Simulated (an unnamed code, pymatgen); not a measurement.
# Indexing a powder pattern

A single-phase powder gives the lines below with Cu Kα (mean) X-rays, λ = 1.54184 Å. It contains Sn and Ni. Its calculated density is 7.81 g/cm³.

Simulated with pymatgen: kinematic powder X-ray diffraction, neutral independent atoms without anomalous dispersion, Lorentz-polarisation factor of an unpolarised beam without monochromator; no thermal factor. The library's third form-factor coefficient of Sn was corrected from 2.118 to 2.78. In this Laue class inequivalent planes fall at the same angle; a line is named by one strong member, which may differ between radiations. Listed are all lines between 10° and 60°, the first 21.

```tsv
2θ (°)	I
16.724	1.0
19.461	1.2
21.756	2.4
29.265	2.0
32.573	23.7
33.818	28.2
33.894	0.1
36.831	100.0
38.227	1.2
44.170	0.3
44.351	0.1
47.662	16.0
47.718	0.4
49.701	0.1
51.077	0.7
51.734	0.1
52.108	0.4
55.946	0.6
56.098	0.5
58.122	16.8
58.971	0.3
```

Find the lattice, the cell and the symmetry.

The lines index on hexagonal axes, where 1/d² = 4(h² + hk + k²)/(3a²) + l²/c². Least squares over the listed lines gives 4/(3a²) = 0.044111 and 1/c² = 0.003954 Å⁻².

| 2θ (°) | 1/d² obs | hkl | 1/d² calc |
| --- | --- | --- | --- |
| 16.724 | 0.03559 | 003 | 0.03559 |
| 19.461 | 0.04806 | 101 | 0.04807 |
| 21.756 | 0.05993 | 012 | 0.05993 |
| 29.265 | 0.10738 | 104 | 0.10738 |
| 32.573 | 0.13233 | 110 | 0.13233 |
| 33.818 | 0.14234 | 006 | 0.14234 |
| 33.894 | 0.14296 | 015 | 0.14296 |
| 36.831 | 0.16792 | 113 | 0.16792 |
| 38.227 | 0.18040 | 021 | 0.18040 |
| 44.170 | 0.23786 | 107 | 0.23786 |
| 44.351 | 0.23971 | 024 | 0.23971 |
| 47.662 | 0.27468 | 116 | 0.27468 |
| 47.718 | 0.27529 | 205 | 0.27530 |
| 49.701 | 0.29717 | 018 | 0.29717 |
| 51.077 | 0.31273 | 211 | 0.31273 |
| 51.734 | 0.32027 | 009 | 0.32027 |
| 52.108 | 0.32459 | 122 | 0.32460 |
| 55.946 | 0.37019 | 027 | 0.37019 |
| 56.098 | 0.37205 | 214 | 0.37204 |
| 58.122 | 0.39700 | 300 | 0.39700 |
| 58.971 | 0.40763 | 125 | 0.40763 |

Cell: a = 5.4979 Å, c = 15.9031 Å; volume 416.3 Å³.

All indices obey -h+k+l=3n, so the lattice is rhombohedrally centred (R). The space group sets no further condition on zones or rows. Absences alone leave R3, R-3, R32, R3m and R-3m; intensities must choose among them.

The cell's mass is ρV/1.6605 = 1957 u, which 3 × NiSn5 (652.24 u each) matches.

The pattern was computed from this structure, NiSn5, R32 (no. 155):

```csv
site,atom,x,y,z
6c,Sn,0,0,0.8359
9d,Sn,0.3468,0.3468,0
3b,Ni,2/3,1/3,5/6
```

A made-up structure: cell and coordinates come from a PBEsol relaxation of a made-up starting structure.

Run times and hardware (NiSn5), all on 4 threads of Arm Neoverse V1, shared host:

| program | run | level | atoms | k-mesh | cutoff | wall time |
| --- | --- | --- | --- | --- | --- | --- |
| pymatgen | X-ray powder pattern | – | – | – | – | 1.3 s |
| unnamed code | cell relaxation | PBEsol, spin-polarised | 6 | 6×6×6 | 420 eV | 78 s |

[Logs are printed without paths, hosts, clocks, repeated set-up lines and the standing remarks that a program may print on its own settings, such as how far it seeks lower states.]

[A formula made up here can match a known compound.]
